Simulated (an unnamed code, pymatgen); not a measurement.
# From a powder pattern to the unit cell

Radiation: neutrons of λ = 1.1545 Å. One phase. It contains Hf, Te, Mo and S.

The pattern is calculated, not measured: kinematic powder neutron diffraction, constant wavelength, bound coherent scattering lengths of natural elements, Lorentz factor 1/(sin² θ cos θ), nuclear scattering alone (pymatgen; isotropic B of 0.37 Å² (Hf), 0.58 Å² (Te), 0.54 Å² (Mo) and 0.57 Å² (S)). In this Laue class inequivalent planes fall at the same angle; a line is named by one strong member, which may differ between radiations. Listed are lines of intensity 0.5 or more between 2° and 45°.

```tsv
2θ (°)	I
4.928	4.8
9.865	45.1
14.821	6.0
21.360	4.8
21.934	7.0
23.577	100.0
26.098	1.5
29.289	78.1
29.898	5.4
32.977	6.6
35.029	1.5
37.039	36.5
37.446	46.7
38.818	17.9
40.234	11.2
40.477	4.9
41.395	3.0
43.511	1.2
43.818	1.8
44.728	28.2
```

**Task.** Index the lines, give the cell and say what the absences tell of the space group.

A cell with hexagonal axes accounts for every line: 1/d² = 4(h² + hk + k²)/(3a²) + l²/c². Least squares over the listed lines gives 4/(3a²) = 0.103070 and 1/c² = 0.005547 Å⁻².

```
2θ (°)  1/d² obs  hkl  1/d² calc
 4.928   0.00555  001    0.00555
 9.865   0.02219  002    0.02219
14.821   0.04992  003    0.04992
21.360   0.10307  100    0.10307
21.934   0.10862  011    0.10862
23.577   0.12526  102    0.12526
26.098   0.15299  103    0.15299
29.289   0.19182  104    0.19182
29.898   0.19970  006    0.19969
32.977   0.24175  105    0.24175
35.029   0.27180  007    0.27180
37.039   0.30277  016    0.30276
37.446   0.30922  110    0.30921
38.818   0.33140  112    0.33140
40.234   0.35500  008    0.35501
40.477   0.35912  113    0.35913
41.395   0.37488  017    0.37487
43.511   0.41228  200    0.41228
43.818   0.41783  201    0.41783
44.728   0.43447  022    0.43447
```

Cell: a = 3.5967 Å, c = 13.4267 Å; volume 150.4 Å³.

In the true structure no condition holds for general hkl: the lattice is primitive. The space group sets no further condition on zones or rows. Absences alone leave P3, P-3, P312, P321, P3m1, P31m, P-31m, P-3m1, P6, P-6, P6/m, P622, P6mm, P-6m2, P-62m and P6/mmm; intensities must choose among them.

The lines alone don't give the cell's content. In the model, 1 formula unit of HfTe2MoS2 fills the cell, 25.1 Å³ a site, density 6.55 g/cm³.

Structure used (HfTe₂MoS₂, P-3m1 (no. 164)):

```
site  atom    x    y       z
  1a    Hf    0    0       0
  2d    Te  2/3  1/3  0.6338
  1b    Mo    0    0     1/2
  2d     S  2/3  1/3  0.1089
```

The structure is made up (other elements in a known structure type) and was relaxed with DFT (r2SCAN) in that symmetry; it need not be stable.

Run times and hardware (HfTe2MoS2), all on 4 threads of Arm Neoverse V2, shared host:

| program | run | level | atoms | k-mesh | cutoff | wall time |
| --- | --- | --- | --- | --- | --- | --- |
| pymatgen | neutron powder pattern | – | – | – | – | 1.1 s |
| unnamed code | cell relaxation | r2SCAN | 6 | 8×8×2 | 500 eV | 33 s |

[Logs are printed without paths, hosts, clocks, repeated set-up lines and the standing remarks that a program may print on its own settings, such as how far it seeks lower states.]

[A formula made up here can match a known compound.]
